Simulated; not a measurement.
**Ge7F2 (fluorine-terminated (110) film, 7 layers): band gap by G0W0 on PBEsol**

Aim: the quasiparticle gap of Ge7F2 (fluorine-terminated (110) film, 7 layers), starting from PBEsol.

Calculated with an electronic-structure code; PBEsol, then G0W0 on it, plane waves, PAW.

Report form: the programs' logs are mostly left out.

**1. The structure**

The cell holds 18 atoms: 14 Ge and 4 F. Cell: a = 4.001 Å, b = 5.658 Å, c = 56.700 Å, α = 90.0°, β = 90.0°, γ = 90.0°. It derives from Ge. Vacuum lies along c.

The start is a generated structure, not a measured one. The Coulomb interaction is cut off across the vacuum.

**2. Relaxation**

Gaps follow bond lengths, so the structure is brought to rest first.

This step: DFT, PBEsol, plane waves, PAW; PAW set soft_1.

Contents of input.yaml:

```yaml
crystal:
  lattice:
    - [4.000810168, 0.0, 0.0]
    - [0.0, 5.658, 0.0]
    - [0.0, 0.0, 56.7]
  atoms:
    - { symbol: Ge, position: [0.0, 0.0, 0.394158461] }
    - { symbol: Ge, position: [0.0, 0.75, 0.4294389738] }
    - { symbol: Ge, position: [0.5, 0.5, 0.4294389738] }
    - { symbol: Ge, position: [0.5, 0.25, 0.394158461] }
    - { symbol: Ge, position: [0.0, 0.0, 0.4647194873] }
    - { symbol: Ge, position: [0.0, 0.75, 0.5] }
    - { symbol: Ge, position: [0.5, 0.5, 0.5] }
    - { symbol: Ge, position: [0.5, 0.25, 0.4647194873] }
    - { symbol: Ge, position: [0.0, 0.0, 0.5352805127] }
    - { symbol: Ge, position: [0.0, 0.75, 0.5705610262] }
    - { symbol: Ge, position: [0.5, 0.5, 0.5705610262] }
    - { symbol: Ge, position: [0.5, 0.25, 0.5352805127] }
    - { symbol: Ge, position: [0.0, 0.0, 0.605841539] }
    - { symbol: Ge, position: [0.5, 0.25, 0.605841539] }
    - { symbol: F, position: [0.0, 0.827601046, 0.369829167] }
    - { symbol: F, position: [0.5, 0.422398954, 0.369829167] }
    - { symbol: F, position: [0.0, 0.827601046, 0.630170833] }
    - { symbol: F, position: [0.5, 0.422398954, 0.630170833] }
  periodic: [true, true, false]
kpoints:
  mp_grid: { grid: [6, 4, 1] }
hamiltonian:
  xc: pbesol
  pseudopotentials: { kind: paw, paw: { folder: soft_1 }, xc_functional: pbe }
scf:
  occupations: { method: fermi_dirac, width: 0.02 }
relax:
  f_tol: 0.02
  max_steps: 100
```

On the command line:

```console
$ dft run input.yaml --threads 3 --pin off --max-ram 92160MiB --backend cuda --events-out ev --progress --plain --runs-dir out --devices 1 --max-vram 13GiB
```

Wall time 19 s (1 × NVIDIA H100 80GB HBM3 (shared by 6 runs) with 3 threads of AMD EPYC 7R13 (Zen 3), shared host); peak memory 1.2 GiB; 36 s of CPU time.

Step by step:

| step | energy less that of the first step (eV) | largest force component (eV/Å) |
| --- | --- | --- |
| 1 | 0.0000 | 1.3098 |
| 2 | -0.1318 | 0.5640 |
| 3 | -0.1535 | 0.3566 |
| 4 | -0.1848 | 0.0424 |
| 5 | -0.1853 | 0.0034 |

The run keeps the 8 symmetry operations that it works with, so distortions that break them were not tested.

The atoms that moved most (Å):

| atom | dx | dy | dz | length |
| --- | --- | --- | --- | --- |
| F15 | 0.000 | -0.054 | -0.019 | 0.058 |
| F17 | 0.000 | -0.054 | 0.019 | 0.058 |
| F16 | 0.000 | 0.054 | -0.019 | 0.058 |
| F18 | 0.000 | 0.054 | 0.019 | 0.058 |
| Ge13 | 0.000 | 0.019 | 0.006 | 0.020 |
| Ge14 | 0.000 | -0.019 | 0.006 | 0.020 |
| Ge1 | 0.000 | 0.019 | -0.006 | 0.020 |
| Ge4 | 0.000 | -0.019 | -0.006 | 0.020 |

The relaxed structure:

```cif
data_structure
_symmetry_space_group_name_H-M 'P 1'
_symmetry_Int_Tables_number 1
_cell_length_a 4.0008
_cell_length_b 5.6580
_cell_length_c 56.7000
_cell_angle_alpha 90.000
_cell_angle_beta 90.000
_cell_angle_gamma 90.000
_cell_volume 1283.49
loop_
_atom_site_label
_atom_site_type_symbol
_atom_site_fract_x
_atom_site_fract_y
_atom_site_fract_z
_atom_site_occupancy
Ge1 Ge 0.00000 0.00339 0.39406 1
Ge2 Ge 0.00000 0.75023 0.42934 1
Ge3 Ge 0.50000 0.49977 0.42934 1
Ge4 Ge 0.50000 0.24661 0.39406 1
Ge5 Ge 0.00000 0.00010 0.46467 1
Ge6 Ge 0.00000 0.75002 0.50000 1
Ge7 Ge 0.50000 0.49998 0.50000 1
Ge8 Ge 0.50000 0.24990 0.46467 1
Ge9 Ge 0.00000 0.00010 0.53533 1
Ge10 Ge 0.00000 0.75023 0.57066 1
Ge11 Ge 0.50000 0.49977 0.57066 1
Ge12 Ge 0.50000 0.24990 0.53533 1
Ge13 Ge 0.00000 0.00339 0.60594 1
Ge14 Ge 0.50000 0.24661 0.60594 1
F15 F 0.00000 0.81797 0.36949 1
F16 F 0.50000 0.43203 0.36949 1
F17 F 0.00000 0.81797 0.63051 1
F18 F 0.50000 0.43203 0.63051 1
```

**3. The PBEsol band structure**

The cheap functional maps the bands first; the places of the edges decide which points the dearer methods must see.

The cell differs from the one that the last finished run ended in (c 56.700 → 52.800 Å).

Contents of input.yaml:

```yaml
crystal:
  lattice:
    - [4.000810168, 0.0, 0.0]
    - [0.0, 5.658, 0.0]
    - [0.0, 0.0, 52.8]
  atoms:
    - { symbol: Ge, position: [0.0, 0.0033928893, 0.3862308782] }
    - { symbol: Ge, position: [0.0, 0.7502319534, 0.4241162141] }
    - { symbol: Ge, position: [0.5, 0.4997680466, 0.4241162141] }
    - { symbol: Ge, position: [0.5, 0.2466071107, 0.3862308782] }
    - { symbol: Ge, position: [0.0, 9.71569e-05, 0.4620571897] }
    - { symbol: Ge, position: [0.0, 0.7500229056, 0.5] }
    - { symbol: Ge, position: [0.5, 0.4999770944, 0.5] }
    - { symbol: Ge, position: [0.5, 0.2499028431, 0.4620571897] }
    - { symbol: Ge, position: [0.0, 9.71569e-05, 0.5379428103] }
    - { symbol: Ge, position: [0.0, 0.7502319534, 0.5758837859] }
    - { symbol: Ge, position: [0.5, 0.4997680466, 0.5758837859] }
    - { symbol: Ge, position: [0.5, 0.2499028431, 0.5379428103] }
    - { symbol: Ge, position: [0.0, 0.0033928893, 0.6137691218] }
    - { symbol: Ge, position: [0.5, 0.2466071107, 0.6137691218] }
    - { symbol: F, position: [0.0, 0.8179703255, 0.35985164] }
    - { symbol: F, position: [0.5, 0.4320296745, 0.35985164] }
    - { symbol: F, position: [0.0, 0.8179703255, 0.64014836] }
    - { symbol: F, position: [0.5, 0.4320296745, 0.64014836] }
  periodic: [true, true, false]
kpoints:
  mp_grid: { grid: [6, 4, 1] }
  band_path:
    path: [[0, 0, 0], [0.5, 0, 0], [0.5, 0.5, 0], [0, 0.5, 0], [0, 0, 0]]
    npoints: 10
hamiltonian:
  xc: pbesol
  pseudopotentials: { kind: paw, paw: { folder: soft_1 }, xc_functional: pbe }
scf:
  occupations: { method: fermi_dirac, width: 0.02 }
  n_extra_bands: 10
output:
  eigenvalues: true
  forces: true
  stress: true
  write_density: true
  write_potential: true
  elf: true
  volumetric_format: npy
```

The job ended after 18 s (1 × NVIDIA H100 80GB HBM3 (shared by 6 runs) with 3 threads; peak memory 1.8 GiB).

This step gave:

```yaml
filled_bands: 112
gap: 0.3892 eV
valence_top_at: Γ
conduction_bottom_at: Y
least_direct_gap: 0.3931 eV
cell_height: 52.80 Å
thickness_between_outer_atoms: 14.80 Å
ionisation_potential_top_face: 6.733 eV
electron_affinity_top_face: 6.344 eV
```

The gap is indirect, with the least direct gap 0.004 eV higher.

Electronic bands along the path, in eV, zero at the top of the highest nominally filled band:

| point | band 109 | band 110 | band 111 | band 112 | band 113 | band 114 | band 115 | band 116 |
| --- | --- | --- | --- | --- | --- | --- | --- | --- |
| Γ | -0.67 | -0.57 | -0.16 | 0.00 | 0.39 | 0.81 | 1.15 | 1.46 |
| halfway | -1.83 | -1.72 | -1.69 | -1.04 | 1.04 | 1.27 | 1.44 | 2.02 |
| X | -2.19 | -2.19 | -1.70 | -1.70 | 1.01 | 1.01 | 1.13 | 1.13 |
| halfway | -2.06 | -2.06 | -1.62 | -1.62 | 1.48 | 1.48 | 1.59 | 1.59 |
| S | -1.55 | -1.55 | -1.53 | -1.53 | 0.72 | 0.72 | 1.96 | 1.96 |
| halfway | -1.57 | -1.37 | -1.32 | -1.31 | 1.57 | 1.87 | 2.06 | 2.13 |
| Y | -1.45 | -1.23 | -0.91 | -0.89 | 0.39 | 0.51 | 1.10 | 1.12 |
| halfway | -0.88 | -0.84 | -0.62 | -0.60 | 0.68 | 0.80 | 0.95 | 1.27 |
| Γ | -0.67 | -0.57 | -0.16 | 0.00 | 0.39 | 0.81 | 1.15 | 1.46 |

Valence density in the cb plane at fractional x = 0.000, with atoms of Ge and F within 0.2 Å of it. It is the smooth field of the valence electrons, not physical close to the nuclei.

Ten steps, logarithmic in the rise over the least value, from '0' (0 e/Å³) to '9' (37 e/Å³), each cell a mean:
```
00000000000000000002223686211111126862111111
00000000000000000024653232112222123322122221
00000000000000000026763111124774111111147741
00000000000000000014652000115995110001159951
00000000000000000001221000014773100000147731
00000000000000000000000000001221000000012210
00000000000000000000000000000110000000001100
00000000000000000000000000000000000000000000
00000000000000000000000000000000000000000000
00000000000000000000000000000000000000000000
00000000000000000000000000000000000000000000
00000000000000000000000010000000000100000000
00000000000000000000001121100000011211000000
00000000000000000000002565200000025641000000
00000000000000000000013897310000138973100001
```
Columns run along c (16.0 Å, from fractional 0.22 to 0.52 of the cell), rows up along b (5.7 Å). Atoms in or near the plane, at fractional coordinates: Ge at (0.39, 0.00), Ge at (0.42, 0.75), Ge at (0.46, 0.00), Ge at (0.50, 0.75), F at (0.36, 0.82).

Electrostatic potential energy in the cb plane at fractional x = 0.000, with atoms of Ge and F within 0.2 Å of it. With pseudopotentials it is smooth inside the atoms' cores, unlike the true potential.

Ten even steps from '0' (-31 eV) to '9' (0 eV), each cell a mean:
```
05666661011056666620100457999999999999999999
35311354100353113541002001799999999999999999
64001036655640110366563000599999999999999999
73011026777730110267887101899999999999999999
74001037888750010378899868999999999999999999
86411368888874113688999999999999999999999999
88766788888887667888999999999999999999999999
88888888888888888888999999999999999999999999
88888888888888888888899999999999999999999999
88888888888888888888889999999999999999999999
88888888888888888888888899999999999999999999
78888888777788888877677899999999999999999999
57888876323578888763225789999999999999999999
26888873000168888620001689999999999999999999
05788761111057887611210589999999999999999999
```
Columns run along c (16.0 Å, from fractional 0.48 to 0.78 of the cell; values clipped at the 3rd and 97th percentile), rows up along b (5.7 Å). Atoms in or near the plane, at fractional coordinates: Ge at (0.50, 0.75), Ge at (0.54, 0.00), Ge at (0.58, 0.75), Ge at (0.61, 0.00), F at (0.64, 0.82).

**4. One-shot GW**

G0W0 replaces the xc potential by the self-energy, built once from these orbitals. Only a window of levels is corrected, while the sums run over the empty bands that the input names. This step takes PAW set soft_1 files.

This step: G0W0 on PBEsol, plane waves, PAW; PAW set soft_1.

input.yaml: that of step 3 with these lines changed.

```diff
@@ -26,6 +26,3 @@
 kpoints:
-  mp_grid: { grid: [6, 4, 1] }
-  band_path:
-    path: [[0, 0, 0], [0.5, 0, 0], [0.5, 0.5, 0], [0, 0.5, 0], [0, 0, 0]]
-    npoints: 10
+  mp_grid: { grid: [4, 4, 1] }
 hamiltonian:
@@ -34,11 +31,9 @@
 scf:
-  occupations: { method: fermi_dirac, width: 0.02 }
-  n_extra_bands: 10
-output:
-  eigenvalues: true
-  forces: true
-  stress: true
-  write_density: true
-  write_potential: true
-  elf: true
-  volumetric_format: npy
+  occupations: { method: fixed }
+  convergence: { dr2_threshold: 1.0e-10 }
+gw:
+  n_empty_bands: 1762
+  ecut_chi: 75.0
+  qp_bands: [v4, c4]
+  qp_kpoints: band_edges
+  screening: { model: contour_deformation }
```

The job ended after 11 min (1 × NVIDIA H100 80GB HBM3 (shared by 6 runs) with 3 threads; peak memory 13 GiB; 14 min of CPU time).

This step gave:

```
bands summed                                 : 1874
plane waves in the screening matrix          : 1705
q-points in the mesh                         : 16
G0W0 gap on the mesh                         : 0.8266 eV
k of the valence top                         : 0, 0, 0
k of the conduction bottom                   : 0, -0.5, 0
starting gap on the mesh                     : 0.3823 eV
Z at the valence top                         : 0.6808
Z at the conduction bottom                   : 0.6873
least direct G0W0 gap on the computed points : 1.089 eV
```

The gap on the mesh goes from 0.38 eV to 0.83 eV, a correction of +0.44 eV. Between the two edge states, bare exchange in place of the xc potential would open the gap by 4.79 eV, and correlation takes back 4.35 eV.

Limits: finite bands, cutoff and mesh; coarse mesh for a sheet; no spin-orbit coupling. v1 is the top filled band, c1 the lowest empty one. Levels before and after the correction, in eV, zero at the valence-band top of each column:

|  | conduction bottom | valence top |
| --- | --- | --- |
| Kohn-Sham | 0.38 | 0.00 |
| G0W0 | 0.83 | 0.00 |

|  | level | occupation | energy (eV) |
| --- | --- | --- | --- |
| Kohn-Sham | Γ v3 | 2 | -0.569 |
| Kohn-Sham | Γ v2 | 2 | -0.163 |
| Kohn-Sham | Γ v1 | 2 | 0.000 |
| Kohn-Sham | Γ c1 | 0 | 0.389 |
| Kohn-Sham | Γ c2 | 0 | 0.808 |
| Kohn-Sham | Γ c3 | 0 | 1.142 |
| Kohn-Sham | (0 -0.5 0) v3 | 2 | -1.240 |
| Kohn-Sham | (0 -0.5 0) v2 | 2 | -0.917 |
| Kohn-Sham | (0 -0.5 0) v1 | 2 | -0.891 |
| Kohn-Sham | (0 -0.5 0) c1 | 0 | 0.382 |
| Kohn-Sham | (0 -0.5 0) c2 | 0 | 0.508 |
| Kohn-Sham | (0 -0.5 0) c3 | 0 | 1.097 |
| G0W0 | Γ v3 | 2 | -0.660 |
| G0W0 | Γ v2 | 2 | -0.182 |
| G0W0 | Γ v1 | 2 | 0.000 |
| G0W0 | Γ c1 | 0 | 1.089 |
| G0W0 | Γ c2 | 0 | 1.122 |
| G0W0 | Γ c3 | 0 | 1.483 |
| G0W0 | (0 -0.5 0) v3 | 2 | -1.248 |
| G0W0 | (0 -0.5 0) v2 | 2 | -1.021 |
| G0W0 | (0 -0.5 0) v1 | 2 | -0.993 |
| G0W0 | (0 -0.5 0) c1 | 0 | 0.827 |
| G0W0 | (0 -0.5 0) c2 | 0 | 1.004 |
| G0W0 | (0 -0.5 0) c3 | 0 | 1.571 |

The parts of the quasiparticle energy at the two band edges (eV; QP = start + Σx + Σc − Vxc):

| run | edge | start | Σx | Σc | Vxc | Z | QP |
| --- | --- | --- | --- | --- | --- | --- | --- |
| G0W0 | valence top | -6.72 | -15.93 | 1.01 | -14.71 | 0.68 | -6.93 |
| G0W0 | conduction bottom | -6.34 | -10.34 | -3.33 | -13.91 | 0.69 | -6.10 |

**5. Summary of results**

| Property | Result |
| --- | --- |
| PBEsol gap | 0.39 eV, indirect (only 4 meV under the direct gap) |
| G0W0 gap on the mesh | 0.83 eV, from k = Γ to k = (0.000, -0.500, 0.000) |
| GW settings | 4×4×1 mesh, 1762 empty bands, screening to 75 eV, PAW set soft_1 files |
| known limits | not at the basis limit; coarse mesh for a sheet; no spin-orbit coupling |

**Reading.** The correction moves the gap on the mesh from 0.38 eV to 0.83 eV (+0.44 eV): the valence edge shifts by −0.21 eV and the conduction edge by +0.24 eV on the run's own scale; in a sheet such absolute shifts are far from their band limit. Z is 0.68 and 0.69 at the edges. The GW step took 11 min, about 36 times the 18 s of the PBEsol step. Bands and cutoff are finite, so the gap is not at the basis limit. The miss can reach some tenths of an eV and take either sign; the mesh is an error of its own. In a film the band edges may be surface states, so its gap need not approach the bulk's. At these cutoffs the gaps of films stand short of the band limit, often by tenths of an eV, while the trend with thickness is less touched. The mesh in the plane is coarse for a sheet; gap and any exciton binding can still move on denser ones. The many-body steps are scalar-relativistic: spin-orbit coupling is not in them.

[Paths, hosts, dates, memory and timing lines, banners, echoed tables and standing remarks are left out of the program output.]

[Logs are printed without paths, hosts, clocks, repeated set-up lines and the standing remarks that a program may print on its own settings, such as how far it seeks lower states.]

[Runs of the session that timed out or met a known fault of the program may be left out.]

[Cells called generated may have been cut or substituted from an entry of the Crystallography Open Database or the Materials Project.]

[Hosts, paths, dates, database ids (printed as entryN), source tags and the programs' standing remarks are cut or masked in the printed files.]
